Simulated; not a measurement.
# Li2TeH2O (built on the sites of a database entry of LiHO): phonon inputs changed, part 2 of 3

Wanted: the effect of changed and faulty phonon settings on Li2TeH2O (built on the sites of a database entry of LiHO).

DFT PBEsol, scalar-relativistic, plane waves, PAW.

So far. Step 2 (Zone-centre response): Before it was imposed, the acoustic sum rule was missed by 2.7e-4 eV/Å². Small misses are needed for a sound result but don't prove that mesh and cutoff are converged. The lowest optical mode is imaginary, 311.7i cm⁻¹, so the energy falls along it.

The structure was built from a prototype and need not be the compound's stable phase.

## 3. The dispersion

Stability and thermal properties need the whole zone. Linear response on a 4×4×4 q mesh gives force constants as far as a supercell of that size would.

input.yaml reads:

```yaml
crystal:
  lattice:
    - [4.244766006, 0.0, 0.0]
    - [0.0, 4.244766006, 0.0]
    - [0.0, 0.0, 4.2805578995]
  atoms:
    - { symbol: Li, position: [0.0, 0.0, 0.1464530351] }
    - { symbol: Li, position: [0.5, 0.5, 0.1464530351] }
    - { symbol: H, position: [0.0, 0.5, 0.4478791557] }
    - { symbol: H, position: [0.5, 0.0, 0.323172483] }
    - { symbol: O, position: [0.0, 0.5, 0.2185863985] }
    - { symbol: Te, position: [0.5, 0.0, 0.7174558926] }
kpoints:
  mp_grid: { grid: [8, 8, 8] }
hamiltonian:
  xc: pbesol
scf:
  occupations: { method: gaussian, width: 0.01 }
output:
  eigenvalues: true
phonons:
  method: dfpt
  qmesh: [4, 4, 4]
  temperatures: { t_max: 1000, t_step: 50 }
  qpath:
    path:
      - [[0.0, 0.0, 0.0], [0.0, 0.5, 0.0], [0.5, 0.5, 0.0], [0.0, 0.0, 0.0], [0.0, 0.0, 0.5], [0.0, 0.5, 0.5], [0.5, 0.5, 0.5], [0.0, 0.0, 0.5]]
      - [[0.0, 0.5, 0.0], [0.0, 0.5, 0.5]]
      - [[0.5, 0.5, 0.0], [0.5, 0.5, 0.5]]
    npoints: 10
```

On the command line:

```
dft run input.yaml --threads 8 --pin off --max-ram 14336MiB --backend cpu --events-out ev --progress --plain --runs-dir out
```

Numbers of over 12 decimals in the logs are rounded to 6 here.

The log of the run:

```text
Warning: phonons: the dynamical matrix that this run interpolates holds no multipole term above the dipole-dipole one, and a site of this crystal is no centre of inversion, so its interpolated transverse optical and acoustic branches and sound speeds can stay off near Gamma, and the density of states and the thermodynamics with them. What a run solves at a wave vector of phonons.qpoints, Gamma apart, where the deck admits one, is free of this, and under fd what a larger phonons.supercell samples
[...]
Crystal: 6 atoms, lattice volume = 77.127 Å³
Basis set: ecut = 420 eV, 1511 PW (Γ), exchange–correlation on 60×60×60 points (8 copies of the dense FFT grid, shifted against one another)
Bands: 21, of which v1, the nominal top of the filled ones, is band 15 counted from 1 (14 counted from 0)
Symmetry: 8 space group operations
k-points: 75 of 512 (time reversal used)
[...]
SCF iter   1: F=—  HF=-7902.180484 eV  |F-HF|=—  |Δ(HF+E_count)|=         —  Δρ=7.31e-3  dr2=4.01e-2  ethr=1.77e-3  ⟨swp⟩=7.0  Hψ=8764  notcnv=0
[...]
SCF iter  11: F=-7902.165834 eV  HF=-7902.165834 eV  |F-HF|=0.00e0  |Δ(HF+E_count)|=  2.73e-12  Δρ=3.08e-8  dr2=1.15e-12  ethr=1.00e-12  ⟨swp⟩=10.9  Hψ=7971  notcnv=0
SCF 1 converged in 11 iterations: F = -7902.165834 eV  dr2 = 1.15e-12
[...]
iter 1 solved again at ethr=4.03e-7 eV; its pass at ethr=3.10e-3 eV (dr2=1.21e-4 eV) is discarded
SCF iter   1: F=—  HF=-7902.165834 eV  |F-HF|=—  |Δ(HF+E_count)|=         —  Δρ=1.17e-6  dr2=1.01e-9  ethr=4.03e-7  ⟨swp⟩=3.2  Hψ=12614  notcnv=0
eigensolver tolerance schedule: the retry pair's looser diagonalisation over-reported the residual by 119572.28 of it (diagonalisation noise at an unbounded share of the residual, at the tolerance the schedule requests for it); recorded, not acted on — ethr = c·dr2/N_el stays at c = 1.0e-1
[...]
SCF iter   2: F=—  HF=-7902.165834 eV  |F-HF|=—  |Δ(HF+E_count)|=   1.16e-7  Δρ=9.82e-7  dr2=6.87e-10  ethr=3.37e-12  ⟨swp⟩=4.0  Hψ=4087  notcnv=0
[...]
SCF iter   6: F=-7902.165834 eV  HF=-7902.165834 eV  |F-HF|=9.09e-13  |Δ(HF+E_count)|=  4.55e-12  Δρ=7.47e-8  dr2=3.92e-12  ethr=1.00e-12  ⟨swp⟩=2.4  Hψ=3058  notcnv=0
SCF 2 converged in 6 iterations: F = -7902.165834 eV  dr2 = 3.92e-12
k-points: 170 of 512 (irreducible under 2 space group operations, time reversal used)
[...]
SCF iter   3: F=-7902.165834 eV  HF=-7902.165834 eV  |F-HF|=4.18e-11  |Δ(HF+E_count)|=  2.82e-11  Δρ=2.38e-7  dr2=5.04e-11  ethr=1.00e-12  ⟨swp⟩=8.0  Hψ=15820  notcnv=0
SCF 3 converged in 3 iterations: F = -7902.165834 eV  dr2 = 5.04e-11
NSCF: frozen V_eff on 170 k-points
[...]
── the response to a field inside a basis, on 12×12×12 k-points: an SCF that follows is theirs, and a resumed run solves both again ──
Bands: 16, of which v1, the nominal top of the filled ones, is band 15 counted from 1 (14 counted from 0)
k-points: 126 of 1728 (time reversal used)
[...]
Eigensolver: Dense (126 Hₖ)
SCF iter   1: F=—  HF=-7902.167796 eV  |F-HF|=—  |Δ(HF+E_count)|=         —  Δρ=3.38e-4  dr2=1.63e-5  ethr=1.00e-1
[...]
SCF iter   4: F=-7902.167801 eV  HF=-7902.167801 eV  |F-HF|=1.00e-9  |Δ(HF+E_count)|=   4.38e-7  Δρ=2.78e-6  dr2=4.48e-9  ethr=2.13e-9
SCF 1 converged in 4 iterations: F = -7902.167801 eV  dr2 = 4.48e-9
[...]
WARN: eigensolver did not converge in 2 slots of this pass, the one above among them; of largest residual over every band (k=72): 1 band(s) unlocked (lowest unlocked band 20, counted from 0; max residual 2.99e-6 eV among the unlocked bands, 2.99e-6 eV over every band); of lowest unlocked band (k=61): band 20
[...]
DFPT response loops at q = (0, 0, 0) (fractional): preconditioner auto → Resta (q_TF=auto, 2.331 Å⁻¹)  ε∞=18.0 (no band partly filled); β = 1.00, the filter's whole step (`scf.mixing.beta` (0.50) is not read by the response loops at its default; to damp them type it under 1.00, their step now; it binds the ground state too); Broyden in place of MSR1
[...]
SCF converged after 11 iterations
Free energy (F): -7902.165834 eV
[...]
Internal energy: -7902.165834 eV  (E = F + TS)
E sigma→0 (E₀):  -7902.165834 eV
Fermi energy:    4.713731 eV
[...]
--- Band table (eV; the first three rows and the last of 75) ---
  k-point 0: bands = [... 11 lower, 1.4317, 1.4317, 4.3706, 4.3706, 4.9853, 8.1825, 9.7515, 12.9728, ... 2 higher]
  k-point 1: bands = [... 11 lower, 1.4761, 1.4761, 4.3648, 4.3648, 5.7616, 8.4057, 9.7103, 12.0673, ... 2 higher]
  k-point 2: bands = [... 11 lower, 1.5889, 1.5889, 4.3461, 4.3461, 7.2927, 9.0833, 9.6147, 10.9163, ... 2 higher]
  k-point 74: bands = [... 11 lower, 1.7623, 1.7623, 2.4674, 2.4674, 9.7518, 9.7518, 9.9190, 11.6421, ... 2 higher]
--- Phonons (Γ-DFPT): 11 representative perturbations + reference (Σ response iterations 41) ---
  ASR residual: 2.745e-4 → 0.000e0 eV/Å²; symmetrization residual: 1.728e-6 eV/Å²
  ASR residual per site (eV/Å²): 2.74e-4 2.74e-4 8.47e-6 9.10e-6 1.23e-4 3.11e-6
[...]
Unit cell's response to a homogeneous field: 3 representative field directions (Σ response iterations 18)
  ε∞ (high-frequency dielectric tensor):
        4.993774     0.000000     0.000000
        0.000000     4.993774     0.000000
        0.000000     0.000000     6.583049
  ε⁰ (static dielectric tensor): not given — the deck does not say what the cell's rigid motions are, and on a molecule in a box or a wire the rigid rotations would enter the sum over the modes at Γ. For a crystal or a slab, whose only rigid motions are the translations, set phonons.rigid_motions: translations.
  Born effective charges Z* (e; rows j = field, columns β = displacement):
    site 0:
         1.20861    0.00000    0.00000
         0.00000    0.93302    0.00000
         0.00000    0.00000    1.44360
    site 1:
         0.93302    0.00000    0.00000
         0.00000    1.20861    0.00000
         0.00000    0.00000    1.44360
    site 2:
         0.50680    0.00000    0.00000
         0.00000    0.50680    0.00000
         0.00000    0.00000    0.11154
    site 3:
         0.10834    0.00000   -0.00000
         0.00000    0.10834    0.00000
        -0.00000    0.00000   -0.39276
    site 4:
        -1.85799   -0.00000   -0.00000
        -0.00000   -1.85799   -0.00000
        -0.00000   -0.00000   -1.54743
    site 5:
        -0.89878    0.00000   -0.00000
        -0.00000   -0.89878   -0.00000
        -0.00000    0.00000   -1.05855
  Z* charge neutrality: 1.522e-3 e pre-enforcement
  solved inside a basis spanned on the 8×8×8 k-mesh, on 12×12×12 k-points, its susceptibility summed on 14×14×12: ε∞ is read to err by 2.4e-2, Z* by 1.8e-2 e; Z* is corrected for what the basis lacks
  optical modes at Γ without the LO–TO term, one row a degenerate level:
      ω (cm⁻¹)  modes    IR ((D/Å)²/amu)
       -311.73      2             1.2757
        156.26      2             5.6686
        157.11      1             4.4117
        188.81      1             0.0000
        203.41      2             9.7607
        293.15      1            12.8638
        368.67      2             7.2546
        680.09      2            14.0828
       1819.11      1             3.1459
       3563.96      1             0.9051
  optical modes at Γ + LO–TO along q̂ = [1.0000, 0.0000, 0.0000]:
      ω (cm⁻¹)  modes    IR ((D/Å)²/amu)
       -311.73      1             0.6378
       -307.90      1             0.2870
        156.26      1             2.8343
        157.11      1             4.4117
        170.26      1             0.1944
        188.81      1             0.0000
        203.41      1             4.8803
        260.84      1             3.5408
        293.15      1            12.8638
[...]
optical modes at Γ + LO–TO along q̂ = [0.0000, 1.0000, 0.0000]:
      ω (cm⁻¹)  modes    IR ((D/Å)²/amu)
[...]
1819.11      1             3.1459
       3563.96      1             0.9051
  optical modes at Γ + LO–TO along q̂ = [0.0000, 0.0000, 1.0000]:
      ω (cm⁻¹)  modes    IR ((D/Å)²/amu)
       -311.73      2             1.2757
        156.26      2             5.6686
        183.76      1             0.9739
        188.81      1             0.0000
        203.41      2             9.7607
        368.67      2             7.2546
        386.14      1            16.1463
        680.09      2            14.0828
       1822.82      1             3.2881
       3564.49      1             0.9182
--- Phonons (arbitrary-q DFPT): 18 irreducible q on the 4×4×4 mesh ---
  q = [0.0000, 0.0000, 0.0000] (star 1, of the zone-centre solve; hermiticity 7.47e-8, symmetrization 1.96e-13): -311.73 -311.73 -0.00 0.00 0.00 156.26 156.26 157.11 188.81 203.41 203.41 293.15 368.67 368.67 680.09 680.09 1819.11 3563.96
  q = [0.0000, 0.0000, 0.2500] (star 2, 11 solved perturbations in 1880 linear systems a pass and spin channel, the states on 200 of 512 k-point pairs; hermiticity 1.02e-7, symmetrization 2.82e-14): -219.45 -219.45 52.70 52.70 63.21 155.97 155.97 178.94 201.17 201.19 201.19 406.80 409.51 409.51 678.39 678.39 1906.67 3564.78
[...]
q = [0.0000, 0.2500, 0.0000] (star 4, 18 solved perturbations on 200 of 512 k-point pairs; hermiticity 6.79e-8, symmetrization 2.97e-14): -301.34 -298.42 44.64 47.51 68.91 154.34 159.96 166.50 198.33 212.10 253.00 302.02 366.30 411.03 681.63 717.98 1818.22 3563.86
[...]
sum rule: each row above includes the acoustic sum rule's correction from the zone centre's row sums; it moved no ω² by more than (3.28 cm⁻¹)²
  mesh force constants: q→R imaginary residual 0.00e0; ASR residual 2.745e-4 → 0.000e0 eV/Å²; symmetrization residual 2.842e-14 eV/Å²
  interpolated dispersion: 94 rows × 18 modes
  density of states and harmonic sums: on the 16×16×16 q-mesh, interpolated from the force constants of a 4×4×4 supercell (with the dipole–dipole term)
  largest difference from the sums on the solved wave vectors: F 1.86e-2 eV, S 2.38e-5 and C_V 5.13e-6 eV/K
  zero-point energy: 0.584061 eV/cell   skipped modes (ω ≤ 0): 750, of them read as no rigid motion or as one in doubt: 747 (1.861e0 modes/cell left out, lowest -314.05 cm⁻¹)   left out of the sums: 1.03e-1 of the cell's modes: C_V's classical limit lies that fraction below 3 k_B per atom; for a crystal, a wire or a layer, F and S can be off by more, and a phonons.interpolated_qmesh denser along its periods is the remedy for the sampling
```

It took 5.8 min on 8 threads of AMD EPYC 9R45, shared host; peak memory 2.1 GiB; 42 min of CPU time.

This step gave:

| Quantity | Value |
| --- | --- |
| lowest frequency on the path | -314.1 cm⁻¹ |
| highest frequency on the path or at a solved wavevector | 3565 cm⁻¹ |
| lowest mode on the q mesh (acoustic modes at Γ apart) | -314.1 cm⁻¹ |

Frequencies (cm⁻¹) solved at each irreducible wavevector; negative means imaginary. Frequencies by wavevector, by row:

```
q in reciprocal lattice units  star  mode 1  mode 2  mode 3  mode 4  mode 16  mode 17  mode 18
                        0 0 0     1  -311.7  -311.7       0       0    680.1     1819     3564
                     0 0 0.25     2  -219.4  -219.4    52.7    52.7    678.4     1907     3565
                     0 0 -0.5     1  -118.5  -118.5    93.5   115.9    676.3     1960     3565
                     0 0.25 0     4  -301.3  -298.4    44.6    47.5      718     1818     3564
                  0 0.25 0.25     8  -209.7  -178.6    45.7    74.4    720.1     1902     3564
                  0 0.25 -0.5     4  -115.2   -29.1    70.5   108.2    722.2     1956     3565
                     0 -0.5 0     2  -296.4  -290.8    62.4      76      722     1818     3564
                  0 -0.5 0.25     4  -199.7  -169.7      55    88.9    739.2     1900     3564
                  0 -0.5 -0.5     2  -112.3    29.4    41.2     117    751.5     1952     3565
                  0.25 0.25 0     4  -307.3  -284.7    53.2      56    701.4     1818     3564
               0.25 0.25 0.25     8  -190.3  -154.3    57.5    65.2    711.3     1901     3564
               0.25 0.25 -0.5     4   -50.4      23    61.7    77.7    718.9     1953     3565
                  0.25 -0.5 0     4  -305.7    -294    63.6    77.2    699.5     1817     3564
               0.25 -0.5 0.25     8  -170.9  -169.3    65.6    70.6    706.9     1900     3564
               0.25 -0.5 -0.5     4   -31.6    31.2    54.5    65.7    711.9     1952     3565
                  -0.5 -0.5 0     1  -314.1  -314.1   -19.5    64.4    687.5     1817     3564
               -0.5 -0.5 0.25     2  -169.5  -169.5   -16.5    78.5      687     1900     3564
               -0.5 -0.5 -0.5     1   -12.3    29.9    29.9    89.3    685.7     1952     3564
```

Symmetry leaves 18 wavevectors to solve. The lowest mode among them, the acoustic zeros apart, lies at q = (-0.5, -0.5, 0) and is imaginary, 314.1i cm⁻¹, so the energy falls along it.

## 4. Test: Fermi-Dirac smearing 1 eV

The change under test: Fermi-Dirac smearing 1 eV. Smearing changes how the states near the Fermi level or the gap screen a displacement. Against the base run the input also has a 2×2×2 q mesh and a cap on SCF iterations.

input.yaml, as its differences from that of step 3:

```diff
@@ -17,3 +17,4 @@
 scf:
-  occupations: { method: gaussian, width: 0.01 }
+  occupations: { method: fermi_dirac, width: 1.0 }
+  max_iter: 70
 output:
@@ -22,3 +23,3 @@
   method: dfpt
-  qmesh: [4, 4, 4]
+  qmesh: [2, 2, 2]
   temperatures: { t_max: 1000, t_step: 50 }
```

The log of the run:

```text
[...]
band count auto-derived: 30 (N_el = 30.0; filled up to band 15; 21 by the electrons, moments and atoms)
[...]
Crystal: 6 atoms, lattice volume = 77.127 Å³
Basis set: ecut = 420 eV, 1511 PW (Γ), exchange–correlation on 60×60×60 points (8 copies of the dense FFT grid, shifted against one another)
Bands: 30, of which v1, the nominal top of the filled ones, is band 15 counted from 1 (14 counted from 0)
Symmetry: 8 space group operations
k-points: 75 of 512 (time reversal used)
[...]
SCF iter   1: F=—  HF=-7903.452632 eV  |F-HF|=—  |Δ(HF+E_count)|=         —  Δρ=1.44e-2  dr2=2.27e-1  ethr=1.77e-3  ⟨swp⟩=6.7  Hψ=11240  notcnv=0
[...]
SCF iter  13: F=-7903.390600 eV  HF=-7903.390600 eV  |F-HF|=9.09e-13  |Δ(HF+E_count)|=  4.55e-12  Δρ=2.94e-8  dr2=1.10e-12  ethr=1.00e-12  ⟨swp⟩=5.1  Hψ=7285  notcnv=0
SCF 1 converged in 13 iterations: F = -7903.390600 eV  dr2 = 1.10e-12
[...]
SCF iter   8: F=-7903.390600 eV  HF=-7903.390600 eV  |F-HF|=1.82e-12  |Δ(HF+E_count)|=  1.82e-12  Δρ=3.56e-9  dr2=6.63e-15  ethr=1.00e-12  ⟨swp⟩=1.8  Hψ=5785  notcnv=0
SCF 2 converged in 8 iterations: F = -7903.390600 eV  dr2 = 6.63e-15
Bands: 21, of which v1, the nominal top of the filled ones, is band 15 counted from 1 (14 counted from 0)
k-points: 170 of 512 (irreducible under 2 space group operations, time reversal used)
[...]
SCF iter  10: F=-7902.165834 eV  HF=-7902.165834 eV  |F-HF|=3.64e-12  |Δ(HF+E_count)|=  7.37e-11  Δρ=1.48e-7  dr2=2.21e-11  ethr=1.00e-12  ⟨swp⟩=9.2  Hψ=16742  notcnv=0
SCF 3 converged in 10 iterations: F = -7902.165834 eV  dr2 = 2.21e-11
[...]
Bands: 16, of which v1, the nominal top of the filled ones, is band 15 counted from 1 (14 counted from 0)
k-points: 126 of 1728 (time reversal used)
[...]
Eigensolver: Dense (126 Hₖ)
SCF iter   1: F=—  HF=-7902.167796 eV  |F-HF|=—  |Δ(HF+E_count)|=         —  Δρ=3.38e-4  dr2=1.63e-5  ethr=1.00e-1
[...]
SCF iter   4: F=-7902.167801 eV  HF=-7902.167801 eV  |F-HF|=1.01e-9  |Δ(HF+E_count)|=   4.38e-7  Δρ=2.78e-6  dr2=4.49e-9  ethr=2.13e-9
SCF 1 converged in 4 iterations: F = -7902.167801 eV  dr2 = 4.49e-9
[...]
SCF converged after 13 iterations
Free energy (F): -7903.390600 eV
[...]
Internal energy: -7900.450927 eV  (E = F + TS)
E sigma→0 (E₀):  -7901.920764 eV
Entropy (-TS):   -2.939673 eV (-489.945 meV/atom)
Fermi energy:    5.609188 eV
[...]
--- Band table (eV; the first three rows and the last of 75) ---
  k-point 0: bands = [... 11 lower, 1.2367, 1.2367, 4.2513, 4.2513, 5.2609, 8.0460, 9.6455, 13.0206, ... 11 higher]
  k-point 1: bands = [... 11 lower, 1.2770, 1.2770, 4.2474, 4.2474, 6.0159, 8.2834, 9.6039, 12.1685, ... 11 higher]
  k-point 2: bands = [... 11 lower, 1.3788, 1.3788, 4.2342, 4.2342, 7.4540, 9.0440, 9.5075, 11.0303, ... 11 higher]
  k-point 74: bands = [... 11 lower, 1.5516, 1.5516, 2.3429, 2.3429, 9.7067, 9.7970, 9.7970, 11.7226, ... 11 higher]
[...]
ASR residual: 4.171e-4 → 0.000e0 eV/Å²; symmetrization residual: 1.671e-5 eV/Å²
  ASR residual per site (eV/Å²): 1.09e-4 1.09e-4 1.42e-4 1.01e-4 4.17e-4 1.94e-4
[...]
ε∞ (high-frequency dielectric tensor):
        4.993774     0.000000     0.000000
        0.000000     4.993774     0.000000
        0.000000     0.000000     6.583049
[...]
Born effective charges Z* (e; rows j = field, columns β = displacement):
    site 0:
         1.20861    0.00000    0.00000
         0.00000    0.93302    0.00000
         0.00000    0.00000    1.44360
    site 1:
         0.93302    0.00000    0.00000
         0.00000    1.20861    0.00000
         0.00000    0.00000    1.44360
    site 2:
         0.50680    0.00000    0.00000
         0.00000    0.50680    0.00000
         0.00000    0.00000    0.11154
    site 3:
         0.10834    0.00000   -0.00000
         0.00000    0.10834    0.00000
        -0.00000    0.00000   -0.39276
    site 4:
        -1.85799   -0.00000   -0.00000
        -0.00000   -1.85799   -0.00000
        -0.00000   -0.00000   -1.54743
    site 5:
        -0.89878    0.00000   -0.00000
        -0.00000   -0.89878   -0.00000
        -0.00000    0.00000   -1.05855
  Z* charge neutrality: 1.522e-3 e pre-enforcement
[...]
optical modes at Γ without the LO–TO term, one row a degenerate level:
      ω (cm⁻¹)  modes    IR ((D/Å)²/amu)
       -272.69      2             0.6391
        156.86      2             4.4364
        160.58      1             1.5008
        199.19      2            13.1106
        218.17      1             0.0000
        289.11      1            15.8269
        335.77      2             6.6589
        589.97      2            13.1974
       1714.80      1             3.0801
       3521.60      1             0.9188
  optical modes at Γ + LO–TO along q̂ = [1.0000, 0.0000, 0.0000]:
      ω (cm⁻¹)  modes    IR ((D/Å)²/amu)
       -272.69      1             0.3195
       -270.70      1             0.1195
        156.86      1             2.2182
        160.58      1             1.5008
        165.74      1             0.1036
        199.19      1             6.5553
        218.17      1             0.0000
        261.86      1             3.0177
        289.11      1            15.8269
[...]
optical modes at Γ + LO–TO along q̂ = [0.0000, 1.0000, 0.0000]:
      ω (cm⁻¹)  modes    IR ((D/Å)²/amu)
[...]
1714.80      1             3.0801
       3521.60      1             0.9188
  optical modes at Γ + LO–TO along q̂ = [0.0000, 0.0000, 1.0000]:
      ω (cm⁻¹)  modes    IR ((D/Å)²/amu)
       -272.69      2             0.6391
        156.86      2             4.4364
        169.21      1             0.2976
        199.19      2            13.1106
        218.17      1             0.0000
        335.77      2             6.6589
        391.36      1            16.8576
        589.97      2            13.1974
       1718.66      1             3.2390
       3522.15      1             0.9323
--- Phonons (arbitrary-q DFPT): 6 irreducible q on the 2×2×2 mesh ---
[...]
interpolated dispersion: 94 rows × 18 modes
[...]
```

Run time: 1.8 min. Hardware: 8 threads; peak memory 1.6 GiB.

The run finished. A setting was moved off its sound value on purpose, so it serves as a test and not as the result.

The fault put into the input: a smearing of electronvolts.

(Continued in part 3 of 3.)

[Logs are printed without paths, hosts, clocks, repeated set-up lines and the standing remarks that a program may print on its own settings, such as how far it seeks lower states.]

[Hosts, paths, dates, database ids (printed as entryN), source tags and the programs' standing remarks are cut or masked in the printed files.]
